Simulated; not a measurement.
# blue phosphorene bilayer, AA: dipole of the cell against applied field, fitted and tested on a withheld row

System: blue phosphorene bilayer, AA, 4 P in the cell. Cell as run: a = 3.221, b = 3.221, c = 23.609 Å, angles 90.0, 90.0, 120.0°, 4 atoms. From the study “Blue phosphorene bilayer (AA) in a perpendicular field”.

Method: plane-wave DFT, LDA, built-in PAW; response to a field along the normal, atoms held. Semilocal functionals give gaps that are too small, and excitons are not included.

The table, with one value held back:

```
applied field (V/Å)  dipole of the cell (e·Å)
               -0.3                   -0.1136
               -0.1                         ?
                  0                    0.0000
                0.1                    0.0379
                0.5                    0.1897
```

Q: What dipole of the cell should the row at applied field = -0.1 V/Å hold? Fit a suitable law to the other rows.

**Law.** In a weak field the induced dipole is proportional to the field, so the points should lie on a straight line whose intercept is the permanent dipole. In symbols, p = c0 + c1 F, with dipole of the cell in e·Å.

**Fit.** Least squares on 4 rows: the means are 0.075 for F and 0.0285 for the value; the sums about the means are Sxx = 0.3275 and Sxy = 0.12417. So c1 = Sxy/Sxx = 0.379145 and c0 = 0.0285 − c1 × 0.075 = 6.4122e-5.

```
applied field (V/Å)  computed       fit  computed − fit
               -0.3   -0.1136  -0.11368         0.00008
                  0    0.0000   0.00006        -0.00006
                0.1    0.0379   0.03798        -0.00008
                0.5    0.1897   0.18964         0.00006
```

The slope, 0.379 e Å²/V, is the response of the cell; times 14.40 eV Å it is a polarisability volume α of 5.46 Å³. Over the cell's area of 8.985 Å², 4πα/A = 7.64 Å, which in a slab model is d (1 − 1/ε).

**Prediction.** At applied field = -0.1 V/Å the law predicts -0.03785 e·Å. The computed value is -0.0379 e·Å, within one unit of its last digit of the prediction. The row lies between fitted rows, so this is an interpolation. The miss is of the size of the rounding of the printed values.

Measured cost of this study's runs, whether or not they are used above (LDA, P, 4 atoms, k-mesh 18×18×1, cutoff 420 eV), all on 2 threads of Arm Neoverse N1, shared host:

| run | runs | wall time |
| --- | --- | --- |
| SCF, bands and DOS | 2 | 48 to 54 s each |
| SCF and bands | 3 | 21 to 26 s each |

[Logs are printed without paths, hosts, clocks, repeated set-up lines and the standing remarks that a program may print on its own settings, such as how far it seeks lower states.]

[Hosts, paths, dates, database ids (printed as entryN), source tags and the programs' standing remarks are cut or masked in the printed files.]

[Maps of the electrostatic potential energy from the program leave out the sawtooth potential of an applied field or a dipole correction, so their vacuum need not be flat; planar profiles and work functions include it.]
